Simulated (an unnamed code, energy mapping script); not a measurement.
# SrCoO2 in a distorted infinite layer structure: J from the energies of magnetic orders

How strongly do the moments of SrCoO2 in a distorted infinite layer structure couple under PBEsol+U (3.32 eV)? The plan is to run several orders and fit a Heisenberg model.

Calculated with the unnamed code; PBEsol with U = 3.32 eV on Co d, ortho-atomic projectors; plane waves, U on orthogonalised atomic orbitals unless named otherwise, collinear spin, no spin–orbit coupling.

## Step 1: Set-up

It takes space group Cmmm (No. 65, orthorhombic). The conventional cell has a = 5.494 Å, b = 5.605 Å, c = 3.422 Å, α = 90.00°, β = 90.00°, γ = 90.00°. Nearest to Sr lie 8 O at 2.60 Å. Nearest to Co lie 4 O at 1.96 Å. Nearest to O lie 2 Co at 1.96 Å and 4 Sr at 2.60 Å. infinite layer prototype, lattice guessed from radii. Farther neighbours and most contacts between anions are not listed.

Coordinates:

```cif
data_structure
_symmetry_space_group_name_H-M 'Cmmm'
_symmetry_Int_Tables_number 65
_cell_length_a 5.4945
_cell_length_b 5.6046
_cell_length_c 3.4224
_cell_angle_alpha 90.000
_cell_angle_beta 90.000
_cell_angle_gamma 90.000
_cell_volume 105.39
loop_
_atom_site_label
_atom_site_type_symbol
_atom_site_symmetry_multiplicity
_atom_site_Wyckoff_symbol
_atom_site_fract_x
_atom_site_fract_y
_atom_site_fract_z
_atom_site_occupancy
Sr1 Sr 2 c 0.00000 0.50000 0.50000 1
Co1 Co 2 a 0.00000 0.00000 0.00000 1
O1 O 4 e 0.25000 0.25000 0.00000 1
```

This cell was built for the study (infinite layer prototype, lattice guessed from radii), not taken from an experiment; the compound need not form in this structure.

The cell was relaxed beforehand in the unnamed code under PBEsol with U = 3.15 eV on Co d, ortho-atomic projectors, from parallel moments.

The U corrects the self-interaction that lets semilocal functionals spread d and f electrons too far. Its value here is typed, not computed.

## Step 2: Which atoms carry moments

One run in the crystal's own cell, under PBE with U = 3.68 eV on Co d, ortho-atomic projectors, shows which elements keep a moment. Transition or f elements with 0.3 μB or more enter the spin model; moments induced on other atoms do not.

input.yaml

```yaml
crystal:
  lattice:
    - [3.924100881, 0.038937581, 0.0]
    - [0.038937581, 3.924100881, 0.0]
    - [0.0, 0.0, 3.422353492]
  atoms:
    - { symbol: Sr, position: [0.5, 0.5, 0.5] }
    - { symbol: Co, position: [0.0, 0.0, 0.0], spin: 3.0 }
    - { symbol: O, position: [0.5, 0.0, 0.0] }
    - { symbol: O, position: [0.0, 0.5, 0.0] }
magnetization:
  spin_polarized: true
kpoints:
  mp_grid: { grid: [7, 7, 8] }
hamiltonian:
  xc: pbe
  hubbard:
    sites: [{ species: Co, l: d, u_eff: 3.68 }]
    projectors: ortho-atomic
scf:
  occupations: { method: fermi_dirac, width: 0.05 }
output:
  eigenvalues: true
```

Launch:

```bash
$ dft run input.yaml --threads 4 --pin off --max-ram 8192MiB --backend cpu --events-out ev --progress --plain --runs-dir out
```

Numbers of over 12 decimals in the logs are rounded to 6 here.

What it wrote:

```text
Engine: dft, aarch64-unknown-linux-gnu
Pseudopotentials: kind: paw
Pseudopotential: Sr, paw, valence charge 10, recommended cutoff 420 eV (normal), Sr.paw
Pseudopotential: Co, paw, valence charge 17, recommended cutoff 420 eV (normal), Co.paw
Pseudopotential: O, paw, valence charge 6, recommended cutoff 420 eV (normal), O.paw
Functional definition: PBE
  parameter kappa = 0.804
  parameter beta = 0.066725
  exchange = pbe_x(kappa = kappa, mu = beta*pi^2/3)
  correlation = pbe_c(beta = beta)
Crystal: 4 atoms, lattice volume = 52.694 Å³
Basis set: ecut = 420 eV, 1051 PW (Γ)
Bands: 26, of which v1, the nominal top of the filled ones, is band 20 counted from 1 (19 counted from 0)
Symmetry: 8 space group operations
Space group: Cmmm (ITA 65), of the structure as read, at distance tolerance 3.7e-5 Å
Magnetic group: BNS 65.481 (UNI 579), of the structure as read, at distance tolerance 3.7e-5 Å
k-points: 80 of 392
Non-local potential: Sr, projectors of the file, l = 0: 3, l = 1: 2, l = 2: 2
Non-local potential: Co, projectors of the file, l = 0: 3, l = 1: 2, l = 2: 3, l = 3: 1
Non-local potential: O, projectors of the file, l = 0: 2, l = 1: 2, l = 2: 1
PAW form: soft (Blöchl's): semilocal exchange-correlation on the pseudo side does not see the compensation charge
PAW one-centre angular grid: Sr, 110 points (default); XC on 64 Gauss nodes
PAW one-centre angular grid: Co, 590 points (default); XC on 64 Gauss nodes
PAW one-centre angular grid: O, 110 points (default); XC on 64 Gauss nodes
Initial density: superposition of atomic densities (chi_scale 0.1, normalization cell, long waves kept (reshape's long-wave potential 0.00 eV rms))
Starting moments: Σ|m| = 3 μB on 1 of 4 sites
Initial wavefunctions: pseudopotential atomic-orbital guess
Functional: x = pbe(κ = 0.804, μ = 0.219515), c = pbe(β = 0.066725)
SCF iter   1: F=—  HF=-9805.869683 eV  |F-HF|=—  |Δ(HF+E_count)|=         —  Δρ=1.30e-1 (↑4.27e-2 ↓1.30e-1)  dr2=1.05e1  dr2_m=1.39e0  M=2.344 μB ∫|m|=2.431 μB  β_m=0.30  ethr=3.10e-3  ⟨swp⟩=7.2  Hψ=21800  notcnv=0
preconditioner: auto → Kerker (q_TF=auto, 2.595 Å⁻¹)  [metal: Δε(μ)=0.011 eV  Ē_g=12.931 eV  σ=0.050 eV  W_gap=0.06  n_scr=18 (ndim 8)  ℏωp=27.5 eV  f_vac=0.000  D(μ)=2.12/eV (n_scr^D=18)]
spin=Collinear: Kerker preconditioning applied to the charge; magnetization (m = ρ↑ − ρ↓) channel mixes plain (no charge-response kernel on spin).
SCF iter   2: F=—  HF=-9805.029750 eV  |F-HF|=—  |Δ(HF+E_count)|=   8.40e-1  Δρ=4.41e-2 (↑2.62e-2 ↓4.41e-2)  dr2=1.16e0  dr2_m=1.76e-1  M=2.525 μB ∫|m|=2.743 μB  β_m=0.30  ethr=3.10e-3  ⟨swp⟩=2.8  Hψ=9699  notcnv=0  defer=170
[...]
SCF 1 converged in 26 iterations: F = -9805.796897 eV  dr2 = 3.34e-9
[...]
Symmetry: 4 space group operations
k-points: 116 of 392
[...]
Starting moments: Σ|m| = 3 μB on 1 of 4 sites; this step starts from the density that it was given
[...]
spin=Collinear: Kerker preconditioning applied to the charge; magnetization (m = ρ↑ − ρ↓) channel mixes plain (no charge-response kernel on spin).
[...]
SCF 2 converged in 4 iterations: F = -9805.796897 eV  dr2 = 2.12e-8
an SCF along what the orbitals of the run's state read of its open shells (or to have them read: on a GPU, or by another smearing), with 4 of the crystal's symmetry operations given up (116 k-points in place of 80), reached no lower state that the run goes on to. This is no proof of a minimum
the search or the solves at the SCF's close seem to have found levels that the self-consistency loop had missed (the run counts 1). By its estimate they hold under 1e-12 electrons; where the run keeps them, the occupations were computed again with them
SCF converged after 26 iterations
an eigenvalue changed by more than its tolerance at an iteration that met the thresholds in force, so the SCF went on 1 time: the last check found none over its tolerance
Magnetization: 2.8496 μB (20.9248 up, 18.0752 down)
Absolute magnetization: 2.9088 μB (∫|ρ↑−ρ↓|, with the PAW one-centre terms)
Spin contamination: 0.0330 ħ² per cell (⟨S²⟩ above its minimum at these occupations)
Per-site moments (μB) at R_I (Å): [(-0.0022588, 1.073939), (2.383892, 0.809386), (0.124438, 0.809386), (0.124438, 0.809386)]
Free energy (F): -9805.796897 eV
Harris-Foulkes:  -9805.796897 eV  (|F-HF|=5.97e-10)
Internal energy: -9805.794877 eV  (E = F + TS)
E sigma→0 (E₀):  -9805.795887 eV
Entropy (-TS):   -0.002019 eV (-0.505 meV/atom)
Fermi energy:    11.721019 eV
--- Per-component energies (eV) ---
  E_band       = -416.165414
  E_kinetic    = 1044.770449
  E_local      = -5065.072920  (includes V_loc(G=0)·N_el)
  E_nonlocal   = 759.626965
  E_hartree    = 2005.816483
  E_xc         = -479.520331
  E_vxc        = -554.991447  (∫ρ·V_xc dr)
  E_hubbard    = 1.014369  (on-site DFT+U / exact-exchange correction)
  E_vhub       = -11.481899  (the Hubbard potential's part of the band-sum identity)
  E_paw        = -4527.070277  (= ΣΔE_a)
  E_vpaw       = -600.655625  (= ΣTr[D̂ρ^β])
  E_aug_tail   = 0.005049  (compensation charges beyond the density's cutoff)
  E_ewald      = -3545.364665
  E_smearing   = -0.002019  (= −TS)
  E_closure    = 0.000000  (closes the sum)
  Σ components = -9805.796897   (vs F -9805.796897, Δ=0.00e0)
--- Band table (eV; the first three rows and the last of 160) ---
  k-point 0 ↑: bands = [... 16 lower, 6.7116, 8.3667, 8.9596, 9.1879, 9.3567, 12.0792, 15.3639, 16.3874, ... 2 higher]
  k-point 1 ↑: bands = [... 16 lower, 6.7046, 8.0617, 8.7082, 9.1025, 9.2819, 12.4330, 15.8292, 16.8048, ... 2 higher]
  k-point 2 ↑: bands = [... 16 lower, 6.7052, 7.5127, 8.1736, 8.9358, 9.1354, 13.2516, 17.0479, 17.7674, ... 2 higher]
  k-point 79 ↓: bands = [... 16 lower, 9.9004, 10.0213, 11.8359, 13.0766, 13.3204, 15.2080, 17.5287, 17.8530, ... 2 higher]
Occupation matrices written to <dir>
```

The job ended after 17 s (4 threads of Arm Neoverse V2, shared host; peak memory 1 GiB).

Reading the cycles: dr2 is the Hartree energy of the density residual (eV), the measure of convergence; HF is the Harris–Foulkes estimate of the energy, which meets the free energy F at convergence.

Spin moment in the sphere by atom:

| atom | spin moment in the sphere (μB) |
| --- | --- |
| Sr1 | 0.00 |
| Co2 | 2.38 |
| O3 | 0.12 |
| O4 | 0.12 |

The run ends ferromagnetic; Co carries the moments.

## Step 3: One set of occupation matrices for all orders

A corrected shell can settle in several orbital fillings. One parallel run, with an occupation width a fifth wider than the orders use, therefore is to supply the occupation matrices. All orders start from them.

The cell differs from that of the last finished run.

input.yaml

```yaml
crystal:
  lattice:
    - [3.9242940587, 0.0, 0.0]
    - [0.0, 3.9242940587, 0.0]
    - [0.0, 0.0, 3.422353492]
  atoms:
    - { symbol: Sr, position: [0.5, 0.5, 0.5] }
    - { symbol: Co, position: [0.0, 0.0, 0.0], spin: 3.0 }
    - { symbol: O, position: [0.5, 0.0, 0.0] }
    - { symbol: O, position: [0.0, 0.5, 0.0] }
magnetization:
  spin_polarized: true
kpoints:
  mp_grid: { grid: [9, 9, 11] }
hamiltonian:
  xc: pbesol
  hubbard:
    sites: [{ species: Co, l: d, u_eff: 3.32 }]
    projectors: ortho-atomic
scf:
  occupations: { method: fermi_dirac, width: 0.06 }
output:
  eigenvalues: true
```

What it wrote:

```text
[...]
Crystal: 4 atoms, lattice volume = 52.705 Å³
Basis set: ecut = 420 eV, 1059 PW (Γ)
Bands: 26, of which v1, the nominal top of the filled ones, is band 20 counted from 1 (19 counted from 0)
Symmetry: 16 space group operations
[...]
k-points: 90 of 891
[...]
Starting moments: Σ|m| = 3 μB on 1 of 4 sites
[...]
SCF iter   1: F=—  HF=-9708.121320 eV  |F-HF|=—  |Δ(HF+E_count)|=         —  Δρ=1.41e-1 (↑4.98e-2 ↓1.41e-1)  dr2=1.25e1  dr2_m=1.78e0  M=2.137 μB ∫|m|=2.249 μB  β_m=0.30  ethr=3.10e-3  ⟨swp⟩=7.0  Hψ=24237  notcnv=0
[...]
SCF iter  16: F=-9707.197070 eV  HF=-9707.197070 eV  |F-HF|=3.68e-9  |Δ(HF+E_count)|=   2.97e-8  Δρ=1.71e-6 (↑1.12e-6 ↓1.71e-6)  dr2=3.78e-9  dr2_m=2.81e-10  M=2.561 μB ∫|m|=2.743 μB  ethr=2.56e-10  ⟨swp⟩=7.8  Hψ=15518  notcnv=0
SCF 1 converged in 16 iterations: F = -9707.197070 eV  dr2 = 3.78e-9
[...]
Symmetry: 8 space group operations
k-points: 150 of 891
[...]
SCF 2 converged in 8 iterations: F = -9707.384351 eV  dr2 = 7.54e-9
[...]
SCF 3 converged in 8 iterations: F = -9707.507354 eV  dr2 = 2.62e-9
[...]
SCF 4 converged in 7 iterations: F = -9707.308131 eV  dr2 = 1.70e-9
[...]
eigensolver tolerance schedule: the retry pair's looser diagonalisation over-reported the residual by 262740.93 of it (diagonalisation noise at an unbounded share of the residual, at the tolerance the schedule requests for it); recorded, not acted on — ethr = c·dr2/N_el stays at c = 1.0e-1
[...]
SCF 5 converged in 3 iterations: F = -9707.507354 eV  dr2 = 2.33e-10
Symmetry: 4 space group operations
k-points: 250 of 891
[...]
SCF 6 converged in 4 iterations: F = -9707.507353 eV  dr2 = 3.30e-8
[...]
SCF converged after 3 iterations
Magnetization: 2.7030 μB (20.8515 up, 18.1485 down)
Absolute magnetization: 2.7823 μB (∫|ρ↑−ρ↓|, with the PAW one-centre terms)
[...]
Per-site moments (μB) at R_I (Å): [(-0.00249865, 1.073939), (2.284279, 0.809386), (0.114446, 0.809386), (0.114446, 0.809386)]
Free energy (F): -9707.507354 eV
[...]
Internal energy: -9707.499675 eV  (E = F + TS)
E sigma→0 (E₀):  -9707.503515 eV
Entropy (-TS):   -0.007678 eV (-1.920 meV/atom)
Fermi energy:    11.408771 eV
[...]
--- Band table (eV; the first three rows and the last of 300) ---
  k-point 0 ↑: bands = [... 16 lower, 6.9537, 8.1386, 8.7226, 9.0181, 9.0370, 11.9133, 15.0321, 16.1308, ... 2 higher]
  k-point 1 ↑: bands = [... 16 lower, 6.9537, 7.9865, 8.5823, 8.9739, 8.9920, 12.1035, 15.2860, 16.3611, ... 2 higher]
  k-point 2 ↑: bands = [... 16 lower, 6.9540, 7.6658, 8.2351, 8.8684, 8.8850, 12.5909, 16.0041, 16.9584, ... 2 higher]
  k-point 149 ↓: bands = [... 16 lower, 9.7395, 10.1846, 11.5913, 12.5440, 12.8801, 15.0223, 17.3677, 17.4172, ... 2 higher]
Occupation matrices written to <dir>
```

Wall time 2.1 min (4 threads); peak memory 1.9 GiB; 8.3 min of CPU time.

This step gave:

| Item | Value |
| --- | --- |
| final state | ferromagnetic |
| electrons in the corrected shells | 7.395 e |
| largest moment | 2.284 μB |

(Part 1 of 3 ends here.)

[Logs and program files are shortened in this print: banners, set-up blocks, solver, clock and traceback lines can be left out without a mark of their own.]

[Logs are printed without paths, hosts, clocks, repeated set-up lines and the standing remarks that a program may print on its own settings, such as how far it seeks lower states.]

[Hosts, paths, dates, database ids (printed as entryN), source tags and the programs' standing remarks are cut or masked in the printed files.]

[Where a cell is said to come from a database of computed structures, the database is the Materials Project.]
